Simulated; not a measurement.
## What BeGa2 (built on the sites of a database entry of SrGa2) distorts into

Which phase does BeGa2 (built on the sites of a database entry of SrGa2) fall into along its unstable mode, and how much energy does it gain?

Method: DFT LDA, scalar-relativistic, plane waves, norm-conserving pseudopotentials.

The structure was built from a prototype and need not be the compound's stable phase.

## (1) The starting structure

Symmetry: P6/mmm, No. 191, hexagonal system. Conventional cell: a = 4.409 Å, b = 4.409 Å, c = 2.556 Å, α = 90.00°, β = 90.00°, γ = 120.00°. Be has 2 Be at 2.56 Å and 12 Ga at 2.85 Å nearest. Nearest to Ga lie 5 Ga at 2.55 to 2.56 Å and 6 Be at 2.85 Å. Farther neighbours are not listed.

## (2) Phonons on a q mesh

The cell comes from relaxations at this level that are not shown. Stability and thermal properties need the whole zone. Linear response on a 2×2×2 q mesh gives force constants as far as a supercell of that size would.

input.yaml

```yaml
crystal:
  lattice:
    - [4.4085804018, -3.75e-06, 0.0]
    - [-2.2042869533, 3.8179444975, 0.0]
    - [0.0, 0.0, 2.5559013397]
  atoms:
    - { symbol: Be, position: [0.0, 0.0, 0.0] }
    - { symbol: Ga, position: [0.3333333333, 0.6666666667, 0.5] }
    - { symbol: Ga, position: [0.6666666667, 0.3333333333, 0.5] }
kpoints:
  mp_grid: { grid: [12, 12, 16] }
hamiltonian:
  xc: lda
  pseudopotentials: { kind: nc }
scf:
  occupations: { method: methfessel_paxton, width: 0.2 }
output:
  eigenvalues: true
phonons:
  method: dfpt
  qmesh: [2, 2, 2]
  temperatures: { t_max: 1000, t_step: 50 }
  qpath:
    path:
      - [[0.0, 0.0, 0.0], [0.5, 0.0, 0.0], [0.33333333, 0.33333333, 0.0], [0.0, 0.0, 0.0], [0.0, 0.0, 0.5], [0.5, 0.0, 0.5], [0.33333333, 0.33333333, 0.5], [0.0, 0.0, 0.5]]
      - [[0.5, 0.0, 0.5], [0.5, 0.0, 0.0]]
      - [[0.33333333, 0.33333333, 0.5], [0.33333333, 0.33333333, 0.0]]
    npoints: 10
```

Run with:

```bash
> dft run input.yaml --threads 8 --pin off --max-ram 14336MiB --backend cpu --events-out ev --progress --plain --runs-dir out
```

Output:

```text
Warning: phonons: the dynamical matrix that this run interpolates holds no multipole term above the dipole-dipole one, and a site of this crystal is no centre of inversion, so its interpolated transverse optical and acoustic branches and sound speeds can stay off near Gamma, and the density of states and the thermodynamics with them. What a run solves at a wave vector of phonons.qpoints, Gamma apart, where the deck admits one, is free of this, and under fd what a larger phonons.supercell samples
Engine: dft, aarch64-unknown-linux-gnu
Pseudopotentials: kind: nc
Pseudopotential: Be, nc, valence charge 4, recommended cutoff 1197.300995 eV (normal), Be.nc.paw (PseudoDojo's, or run here from an input of PseudoDojo's: the run reads no file of this project's for it)
Pseudopotential: Ga, nc, valence charge 13, recommended cutoff 1088.45545 eV (normal), Ga.nc.paw (PseudoDojo's, or run here from an input of PseudoDojo's: the run reads no file of this project's for it)
Functional definition: SPW92
  exchange = slater_x
  correlation = pw_c
Crystal: 3 atoms, lattice volume = 43.020 Å³
Basis set: ecut = 1197.300995 eV, 4011 PW (Γ), exchange–correlation on 100×100×60 points (8 copies of the dense FFT grid, shifted against one another)
Bands: 19, of which v1, the nominal top of the filled ones, is band 15 counted from 1 (14 counted from 0)
Symmetry: 24 space group operations
k-points: 171 of 2304
Non-local potential: Be, projectors of the file, l = 0: 2, l = 1: 2
Non-local potential: Ga, projectors of the file, l = 0: 2, l = 1: 2, l = 2: 2
Initial density: superposition of atomic densities (chi_scale 0.1, normalization cell, long waves kept (reshape's long-wave potential 0.00 eV rms))
Initial wavefunctions: pseudopotential atomic-orbital guess
Functional: x = slater, c = lda
SCF iter   1: F=—  HF=-4531.214599 eV  |F-HF|=—  |Δ(HF+E_count)|=         —  Δρ=3.30e-2  dr2=4.00e-1  ethr=3.10e-3  ⟨swp⟩=5.8  Hψ=15821  notcnv=0
preconditioner: auto → none  [metal: Δε(μ)=0.027 eV  Ē_g=14.952 eV  σ=0.200 eV  W_gap=0.12  n_scr=8 (ndim 8)  ℏωp=30.0 eV  f_vac=0.000  D(μ)=0.82/eV (n_scr^D=6)  sad-step TF]
SCF iter   2: F=—  HF=-4531.091993 eV  |F-HF|=—  |Δ(HF+E_count)|=   1.23e-1  S|Δr|=    0.00e0  Δρ=1.69e-2  dr2=1.14e-1  ethr=1.33e-3  ⟨swp⟩=1.1  Hψ=4627  notcnv=0
SCF iter   3: F=—  HF=-4531.054604 eV  |F-HF|=—  |Δ(HF+E_count)|=   3.74e-2  S|Δr|=    0.00e0  Δρ=2.90e-3  dr2=1.47e-3  ethr=3.80e-4  ⟨swp⟩=2.1  Hψ=5608  notcnv=0  defer=6
SCF iter   4: F=—  HF=-4531.054561 eV  |F-HF|=—  |Δ(HF+E_count)|=   4.31e-5  S|Δr|=    0.00e0  Δρ=8.45e-4  dr2=9.25e-4  ethr=4.91e-6  ⟨swp⟩=2.5  Hψ=5771  notcnv=0  defer=4
SCF iter   5: F=—  HF=-4531.054250 eV  |F-HF|=—  |Δ(HF+E_count)|=   3.11e-4  S|Δr|=    0.00e0  Δρ=2.58e-4  dr2=9.72e-6  ethr=3.08e-6  ⟨swp⟩=2.0  Hψ=3814  notcnv=0  defer=5
SCF iter   6: F=—  HF=-4531.054262 eV  |F-HF|=—  |Δ(HF+E_count)|=   1.19e-5  S|Δr|=    0.00e0  Δρ=5.49e-5  dr2=3.72e-7  ethr=3.24e-8  ⟨swp⟩=2.1  Hψ=5297  notcnv=0  defer=5
SCF iter   7: F=—  HF=-4531.054197 eV  |F-HF|=—  |Δ(HF+E_count)|=   6.45e-5  S|Δr|=    0.00e0  Δρ=7.10e-6  dr2=5.27e-9  ethr=1.24e-9  ⟨swp⟩=2.0  Hψ=5402  notcnv=0  defer=9
SCF iter   8: F=—  HF=-4531.054197 eV  |F-HF|=—  |Δ(HF+E_count)|=   2.32e-9  S|Δr|=    0.00e0  Δρ=4.91e-7  dr2=4.43e-11  ethr=1.76e-11  ⟨swp⟩=2.0  Hψ=5259  notcnv=0  defer=9
SCF iter   9: F=-4531.054197 eV  HF=-4531.054197 eV  |F-HF|=1.82e-12  |Δ(HF+E_count)|=  2.36e-11  S|Δr|=    0.00e0  Δρ=3.55e-8  dr2=2.22e-13  ethr=1.00e-12  ⟨swp⟩=6.7  Hψ=17120  notcnv=0
SCF 1 converged in 9 iterations: F = -4531.054197 eV  dr2 = 2.22e-13
Initial density: read from a saved state, or passed on in memory by an earlier SCF of this step, an earlier step, the calling program or the single point that the run made first
iter 1 solved again at ethr=7.86e-8 eV; its pass at ethr=3.10e-3 eV (dr2=2.36e-5 eV) is discarded
SCF iter   1: F=—  HF=-4531.054257 eV  |F-HF|=—  |Δ(HF+E_count)|=         —  Δρ=4.24e-7  dr2=1.74e-11  ethr=7.86e-8  ⟨swp⟩=3.0  Hψ=25779  notcnv=0
eigensolver tolerance schedule: the retry pair's looser diagonalisation over-reported the residual by 1353539.96 of it (diagonalisation noise at an unbounded share of the residual, at the tolerance the schedule requests for it); recorded, not acted on — ethr = c·dr2/N_el stays at c = 1.0e-1
preconditioner: auto → none  [metal: Δε(μ)=0.055 eV  Ē_g=15.640 eV  σ=0.200 eV  W_gap=0.23  n_scr=8 (ndim 8)  ℏωp=30.0 eV  f_vac=0.000  D(μ)=0.79/eV (n_scr^D=6)]
SCF iter   2: F=—  HF=-4531.054197 eV  |F-HF|=—  |Δ(HF+E_count)|=   5.90e-5  S|Δr|=    0.00e0  Δρ=2.76e-7  dr2=1.31e-11  ethr=1.00e-12  ⟨swp⟩=3.2  Hψ=8511  notcnv=0
SCF iter   3: F=-4531.054197 eV  HF=-4531.054197 eV  |F-HF|=4.55e-12  |Δ(HF+E_count)|=  5.46e-12  S|Δr|=    0.00e0  Δρ=1.63e-7  dr2=3.96e-12  ethr=1.00e-12  ⟨swp⟩=2.8  Hψ=8081  notcnv=0
SCF 2 converged in 3 iterations: F = -4531.054197 eV  dr2 = 3.96e-12
phonons: the bands overlap, so this run is a metal and interpolates without the dipole-dipole term. If the crystal is really an insulator or semiconductor, its LO-TO splitting is missing
NSCF: frozen V_eff on 171 k-points
WARN: eigensolver did not converge in 13 slots of this pass, the one above among them; of largest residual over every band (k=155): 1 band(s) unlocked (lowest unlocked band 18, counted from 0; max residual 2.81e-4 eV among the unlocked bands, 2.81e-4 eV over every band); of lowest unlocked band (k=57): band 18
NSCF: frozen V_eff on 666 k-points
DFPT response loops at q = (0, 0, 0) (fractional): preconditioner auto → Kerker (q_TF=auto, 2.569 Å⁻¹) (partly filled bands, converged f_vac=0.000); β = 1.00, the filter's whole step (`scf.mixing.beta` (0.50) is not read by the response loops under this deck's `scf.mixing.preconditioner`; to damp them name `kerker` or `kerker_dos`, under which they read `scf.mixing.beta`, and type it under 1.00, their step now; both keys bind the ground state too); Broyden in place of MSR1
NSCF: frozen V_eff on 1332 k-points
DFPT response loops at q = (0, 0, -0.5) (fractional): mixed as the last ones told, above
NSCF: frozen V_eff on 1332 k-points
DFPT response loops at q = (0, -0.5, 0) (fractional): mixed as the last ones told, above
NSCF: frozen V_eff on 1332 k-points
DFPT response loops at q = (0, -0.5, -0.5) (fractional): mixed as the last ones told, above
SCF converged after 9 iterations
Stability not checked: this state was not tested for a lower state beside it, because cold or Methfessel-Paxton smearing, or corrected tetrahedra, fill the levels in a way that the test cannot read (fill_not_monotonic; see scf.lower_state_search)
Free energy (F): -4531.054197 eV
Harris-Foulkes:  -4531.054197 eV  (|F-HF|=1.82e-12)
Internal energy: -4531.055121 eV  (E = F + TS)
E sigma→0 (E₀):  -4531.054428 eV
Entropy (-TS):   0.000924 eV (0.308 meV/atom)
Fermi energy:    11.370572 eV
--- Per-component energies (eV) ---
  E_band       = -201.362079
  E_kinetic    = 3631.673928
  E_local      = -3123.377178  (includes V_loc(G=0)·N_el)
  E_nonlocal   = -2291.037949
  E_hartree    = 1197.153050
  E_xc         = -1182.715917
  E_vxc        = -812.926950  (∫ρ·V_xc dr)
  E_ewald      = -2762.751055
  E_smearing   = 0.000924  (= −TS)
  E_closure    = 0.000000  (closes the sum)
  Σ components = -4531.054197   (vs F -4531.054197, Δ=0.00e0)
--- Band table (eV; the first three rows and the last of 171) ---
  k-point 0: bands = [... 11 lower, -0.7007, 8.8008, 9.4172, 9.4172, 10.0302, 10.0302, 11.4175, 19.6602]
  k-point 1: bands = [... 11 lower, -0.6132, 8.8748, 9.5150, 9.5150, 10.1178, 10.1178, 11.4605, 18.6610]
  k-point 2: bands = [... 11 lower, -0.3485, 9.0988, 9.8053, 9.8053, 10.3798, 10.3798, 11.5856, 16.7018]
  k-point 170: bands = [... 11 lower, 7.7348, 7.7348, 8.1228, 8.4173, 8.4173, 11.6385, 16.3155, 17.2572]
--- Phonons (Γ-DFPT): 4 representative perturbations + reference (Σ response iterations 12) ---
  ASR residual: 3.541e-5 → 0.000e0 eV/Å²; symmetrization residual: 5.428e-6 eV/Å²
  ASR residual per site (eV/Å²): 1.63e-5 3.54e-5 3.54e-5
  Γ frequencies (cm⁻¹): -58.65 -58.65 -42.99 0.00 0.00 0.00 20.16 192.71 192.71
--- Phonons (arbitrary-q DFPT): 4 irreducible q on the 2×2×2 mesh ---
  q = [0.0000, 0.0000, 0.0000] (star 1, of the zone-centre solve; hermiticity 2.27e-6, symmetrization 3.20e-7): -58.65 -58.65 -42.99 -0.00 -0.00 0.00 20.16 192.71 192.71
  q = [0.0000, 0.0000, -0.5000] (star 1, 4 solved perturbations in 1674 linear systems a pass and spin channel, the states on 666 of 2304 k-point pairs; hermiticity 1.92e-7, symmetrization 9.59e-8, the responses' own estimated error 1.5e-5 eV/Å²): -183.18 -183.18 -49.98 -49.98 119.06 155.05 155.05 197.10 235.33
  q = [0.0000, -0.5000, 0.0000] (star 3, 6 solved perturbations in 3438 linear systems a pass and spin channel, the states on 666 of 2304 k-point pairs; hermiticity 2.03e-7, symmetrization 1.77e-7, the responses' own estimated error 1.9e-5 eV/Å²): -153.44 -117.48 -67.54 -51.19 -35.17 -34.09 99.68 172.92 213.04
  q = [0.0000, -0.5000, -0.5000] (star 3, 6 solved perturbations in 3438 linear systems a pass and spin channel, the states on 666 of 2304 k-point pairs; hermiticity 1.29e-7, symmetrization 9.68e-8, the responses' own estimated error 1.6e-5 eV/Å²): -118.70 -71.74 27.61 83.48 134.56 182.95 185.86 216.16 232.66
  sum rule: each row above includes the acoustic sum rule's correction from the zone centre's row sums; it moved no ω² by more than (0.70 cm⁻¹)²
  mesh force constants: q→R imaginary residual 1.70e-17; ASR residual 3.541e-5 → 0.000e0 eV/Å²; symmetrization residual 7.105e-15 eV/Å²
  interpolated dispersion: 93 rows × 9 modes
  density of states and harmonic sums: on the 16×16×24 q-mesh, interpolated from the force constants of a 2×2×2 supercell (no non-analytic term)
  largest difference from the sums on the solved wave vectors: F 8.98e-2 eV, S 1.36e-4 and C_V 4.76e-5 eV/K
  zero-point energy: 0.048053 eV/cell   skipped modes (ω ≤ 0): 1480, of them read as no rigid motion or as one in doubt: 1477 (3.708e0 modes/cell left out, lowest -183.18 cm⁻¹)   left out of the sums: 4.12e-1 of the cell's modes: C_V's classical limit lies that fraction below 3 k_B per atom; for a crystal, a wire or a layer, F and S can be off by more, and a phonons.interpolated_qmesh denser along its periods is the remedy for the sampling
```

Run time: 5.4 min. Hardware: 8 threads of Arm Neoverse V2, shared host; peak memory 4.6 GiB.

Numbers from this step:

```yaml
volume_per_atom: 14.34 Å³
gap_on_the_k_mesh: 0 eV
sum_rule_residual_before_enforcement: 3.54e-5 eV/Å²
lowest_frequency_on_the_path: -183.2 cm⁻¹
point_group: 6/mmm
highest_frequency_on_the_path_or_at_a_solved_wavevector: 235.3 cm⁻¹
highest_optical_mode_at_the_zone_centre_no_lo_to_term: 192.7 cm⁻¹
lowest_optical_zone_centre_mode: -58.65 cm⁻¹
lowest_mode_on_the_q_mesh_acoustic_modes_at_gamma_apart: -183.2 cm⁻¹
```

Frequencies (cm⁻¹) solved at each irreducible wavevector; negative means imaginary. Frequencies by wavevector, by row:

| q in reciprocal lattice units | star | mode 1 | mode 2 | mode 3 | mode 4 | mode 5 | mode 6 | mode 7 | mode 8 | mode 9 |
| --- | --- | --- | --- | --- | --- | --- | --- | --- | --- | --- |
| 0 0 0 | 1 | -58.6 | -58.6 | -43 | 0 | 0 | 0 | 20.2 | 192.7 | 192.7 |
| 0 0 -0.5 | 1 | -183.2 | -183.2 | -50 | -50 | 119.1 | 155.1 | 155.1 | 197.1 | 235.3 |
| 0 -0.5 0 | 3 | -153.4 | -117.5 | -67.5 | -51.2 | -35.2 | -34.1 | 99.7 | 172.9 | 213 |
| 0 -0.5 -0.5 | 3 | -118.7 | -71.7 | 27.6 | 83.5 | 134.6 | 182.9 | 185.9 | 216.2 | 232.7 |

Interpolated from a 2×2×2 q mesh, rough between the solved points. The phonon branches at the labelled points (cm⁻¹):

| point | branch 1 | branch 2 | branch 3 | branch 4 | branch 5 | branch 6 | branch 7 | branch 8 | branch 9 |
| --- | --- | --- | --- | --- | --- | --- | --- | --- | --- |
| Γ | -59 | -59 | -43 | 0 | 0 | 0 | 20 | 193 | 193 |
| halfway | -112 | -94 | -52 | -50 | -26 | -20 | 64 | 186 | 203 |
| M | -153 | -118 | -68 | -51 | -35 | -34 | 100 | 173 | 213 |
| halfway | -158 | -112 | -75 | -70 | -36 | -35 | 118 | 168 | 212 |
| K | -162 | -96 | -96 | -81 | -37 | -37 | 148 | 148 | 212 |
| halfway | -124 | -98 | -61 | -55 | -28 | -24 | 78 | 184 | 204 |
| Γ | -59 | -59 | -43 | 0 | 0 | 0 | 20 | 193 | 193 |
| halfway | -136 | -136 | -36 | -36 | 79 | 140 | 166 | 175 | 175 |
| A | -183 | -183 | -50 | -50 | 119 | 155 | 155 | 197 | 235 |
| halfway | -154 | -127 | -63 | 22 | 143 | 164 | 170 | 205 | 235 |
| L | -119 | -72 | 28 | 84 | 135 | 183 | 186 | 216 | 233 |
| halfway | -101 | -73 | -5 | 97 | 135 | 167 | 198 | 219 | 231 |
| H | -74 | -57 | -57 | 122 | 122 | 160 | 204 | 225 | 225 |
| halfway | -143 | -113 | -66 | 43 | 151 | 154 | 180 | 208 | 234 |
| A | -183 | -183 | -50 | -50 | 119 | 155 | 155 | 197 | 235 |
| jump to L | -119 | -72 | 28 | 84 | 135 | 183 | 186 | 216 | 233 |
| halfway | -91 | -87 | -70 | 46 | 93 | 151 | 165 | 166 | 198 |
| M | -153 | -118 | -68 | -51 | -35 | -34 | 100 | 173 | 213 |
| jump to H | -74 | -57 | -57 | 122 | 122 | 160 | 204 | 225 | 225 |
| halfway | -84 | -84 | -77 | 45 | 136 | 136 | 160 | 160 | 202 |
| K | -162 | -96 | -96 | -81 | -37 | -37 | 148 | 148 | 212 |

The phonon branches as a text plot (rows in cm⁻¹):

```
    227 |                      *******************       *
    209 |   **********        *    ***** ******  **  ************
    192 |***         ******  * ****   ***  **  ******      *
    174 |   ****   **      ****    *****     *   *** ****
    157 |       ***          *******    *********  **    ** *
    139 |        **        **     ******* ** **      *     ******
    122 |       *  *       *    **       *     ****  *   *** *
    105 |     **          *   **        * *        *  ***     *
     87 |    *      *     * **        **   *     *****
     70 |   *        *     *         *      *         *        *
     52 |  *          *             *               * *     *
     35 | *              **           *
     17 |**            **          *   *               *
      0 |*            ***                    *         *        *
    -18 |****        *** **             *
    -35 | *********** * ** ***    *       *   *  *      *
    -52 |*******    *****     *****  *   *    *** *   ****
    -70 | *  ****  **  * *         ***********   *************
    -87 | **     *** **                 *   *       **      *****
   -105 |  **   ******    *            *   *      ** *          *
   -122 |   ****           *       * **     *    *    ***     *
   -140 |    *      *       *       *        *        *        *
   -157 |     ******         **   **         **        **       *
   -174 |                      ****           ***
         Γ    M  K      Γ       A     L  H     A|L     M|H      K
```

Symmetry leaves 4 wavevectors to solve. The lowest mode among them, the acoustic zeros apart, lies at q = (0, 0, -0.5) and is imaginary, 183.2i cm⁻¹, so the energy falls along it.

## (3) The mode frozen in, largest atomic shift 0 Å

The mode followed lies at q = (0, -0.5, 0) with frequency 153.4i cm⁻¹, one of the unstable modes though not the softest. At small amplitude the distorted cell has space group no. 59 by a symmetry search on the positions. The undistorted cell that holds it gives the zero of energy on the same k mesh.

System of this step: BeGa2 (built on the sites of a database entry of SrGa2). The structure is hexagonal, space group P6/mmm (No. 191). Conventional cell: a = 4.409 Å, b = 4.409 Å, c = 2.556 Å, α = 90.00°, β = 90.00°, γ = 120.00°. Be has 2 Be at 2.56 Å and 12 Ga at 2.85 Å nearest. Nearest to Ga lie 5 Ga at 2.55 to 2.56 Å and 6 Be at 2.85 Å. Farther neighbours are not listed.

input.yaml

```yaml
crystal:
  lattice:
    - [0.0, 0.0, 2.5559013397]
    - [4.4085804018, -3.75e-06, 0.0]
    - [6.4951e-06, 7.6358852451, 0.0]
  atoms:
    - { symbol: Be, position: [0.0, 0.0, 0.0] }
    - { symbol: Be, position: [0.0, 0.5, 0.5] }
    - { symbol: Ga, position: [0.5, 0.0, 0.3333333333] }
    - { symbol: Ga, position: [0.5, 0.5, 0.8333333333] }
    - { symbol: Ga, position: [0.5, 0.5, 0.1666666667] }
    - { symbol: Ga, position: [0.5, 0.0, 0.6666666667] }
kpoints:
  mp_grid: { grid: [14, 8, 6] }
hamiltonian:
  xc: lda
  pseudopotentials: { kind: nc }
scf:
  occupations: { method: methfessel_paxton, width: 0.2 }
output:
  forces: true
  stress: true
  eigenvalues: true
```

Output:

```text
[...]
Crystal: 6 atoms, lattice volume = 86.040 Å³
Basis set: ecut = 1197.300995 eV, 8045 PW (Γ)
Bands: 36, of which v1, the nominal top of the filled ones, is band 30 counted from 1 (29 counted from 0)
Symmetry: 16 space group operations
[...]
k-points: 160 of 672
[...]
k-point 0: bands = [... 26 lower, 8.0730, 8.8013, 9.4172, 9.4177, 10.0298, 10.0301, 11.4165, 16.2607, ... 2 higher]
  k-point 1: bands = [... 26 lower, 7.7462, 8.1285, 8.8297, 9.3745, 10.7349, 10.7504, 12.0564, 15.3213, ... 2 higher]
  k-point 2: bands = [... 26 lower, 7.1977, 8.1496, 8.2949, 8.9497, 11.8014, 11.8293, 13.5015, 14.0731, ... 2 higher]
  k-point 159: bands = [... 26 lower, 7.5073, 7.5073, 9.1943, 9.1943, 11.8941, 11.8941, 12.3029, 12.3029, ... 2 higher]
[key lines of the parts left out:]
SCF converged after 7 iterations
Free energy (F): -9062.086640 eV
Fermi energy:    11.339640 eV
P = ⅓ Tr σ = 0.0498 GPa (0.498 kbar)
```

Elapsed: 8.3 s, on 8 threads; peak memory 1.7 GiB.

This step gave:

| Quantity | Value |
| --- | --- |
| pressure | 0.04978 GPa |
| energy from the undistorted cell | 0 meV/atom |

The run ends at a pressure of 0.05 GPa, with forces up to 0.0022 eV/Å.

## (4) The mode frozen in, largest atomic shift 0.6 Å

The atoms are moved along the unstable eigenvector, the largest shift by 0.6 Å, with the cell fixed.

input.yaml, the sections that differ from step 3:

```yaml
crystal:
  lattice:
    - [0.0, 0.0, 2.5559013397]
    - [4.4085804018, -3.75e-06, 0.0]
    - [6.4951e-06, 7.6358852451, 0.0]
  atoms:
    - { symbol: Be, position: [-0.2347508453, 0.0, 0.0] }
    - { symbol: Be, position: [0.2347508453, 0.5, 0.5] }
    - { symbol: Ga, position: [0.5001586024, 0.0, 0.3333333333] }
    - { symbol: Ga, position: [0.4998413976, 0.5, 0.8333333333] }
    - { symbol: Ga, position: [0.4998413976, 0.5, 0.1666666667] }
    - { symbol: Ga, position: [0.5001586024, 0.0, 0.6666666667] }
# kpoints, hamiltonian, scf, output: as in step 3
```

Output:

```text
[...]
Crystal: 6 atoms, lattice volume = 86.040 Å³
Basis set: ecut = 1197.300995 eV, 8045 PW (Γ)
Bands: 36, of which v1, the nominal top of the filled ones, is band 30 counted from 1 (29 counted from 0)
Symmetry: 8 space group operations
[...]
k-points: 160 of 672
[...]
k-point 0: bands = [... 26 lower, 8.0853, 8.7269, 9.3453, 9.3552, 9.9698, 9.9727, 11.4999, 16.2274, ... 2 higher]
  k-point 1: bands = [... 26 lower, 7.6719, 8.1396, 8.7627, 9.3332, 10.6941, 10.6957, 12.0927, 15.2853, ... 2 higher]
  k-point 2: bands = [... 26 lower, 7.1176, 8.0773, 8.3024, 8.9359, 11.7771, 11.7820, 13.4932, 14.0420, ... 2 higher]
  k-point 159: bands = [... 26 lower, 7.7392, 7.7392, 9.0498, 9.0498, 11.1492, 11.1492, 12.0201, 12.0201, ... 2 higher]
[key lines of the parts left out:]
SCF converged after 8 iterations
Free energy (F): -9062.220921 eV
Fermi energy:    11.229347 eV
P = ⅓ Tr σ = 1.0621 GPa (10.621 kbar)
```

Elapsed: 9.9 s, on 8 threads; peak memory 1.7 GiB.

Numbers from this step:

* pressure: 1.062 GPa
* energy from the undistorted cell: -22.28 meV/atom

The energy, extrapolated to zero smearing, is -22.28 meV/atom against the undistorted cell.

The run ends at a pressure of 1.06 GPa, with forces up to 0.070 eV/Å.

(Continued in part 2 of 3.)

[Logs are printed without paths, hosts, clocks, repeated set-up lines and the standing remarks that a program may print on its own settings, such as how far it seeks lower states.]

[Hosts, paths, dates, database ids (printed as entryN), source tags and the programs' standing remarks are cut or masked in the printed files.]
